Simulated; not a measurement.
Computed results, one entry a study.

```
Li2PdN2: relaxing a made-up structure
1.0
     3.18924    0.00000    0.00000
    -1.59462    2.76196    0.00000
     0.00000    0.00000    5.06373
Pd N Li
1 2 2
Direct
  0.00000 0.00000 0.00000
  0.33333 0.66667 0.21174
  0.66667 0.33333 0.78826
  0.33333 0.66667 0.64449
  0.66667 0.33333 0.35551
# method: DFT, PBEsol, plane-wave PAW, files of the set soft_1, scalar-relativistic, no spin, cell and ions relaxed at zero pressure; PAW set soft_1 (and 1 further level or step)
# program: unnamed code
# settings of one run: cutoff 420 eV, 9×9×5 k-mesh, Fermi-Dirac occupations, smearing width 0.05 eV, PAW set soft 1
# cost: 2 runs, 6.7 s in all on 4 threads of Arm Neoverse V2, shared host (the runs of this entry)
# notes: The runs have no spin, and magnetism wasn’t tested.
# space group, relaxed: P-3m1
# conventional cell: a = 3.189, b = 3.189, c = 5.064 Å; α = 90.0°, β = 90.0°, γ = 120.0°
# volume per atom: 8.92 Å³ (guess 9.79)
```

[Logs are printed without paths, hosts, clocks, repeated set-up lines and the standing remarks that a program may print on its own settings, such as how far it seeks lower states.]

[Hosts, paths, dates, database ids (printed as entryN), source tags and the programs' standing remarks are cut or masked in the printed files.]
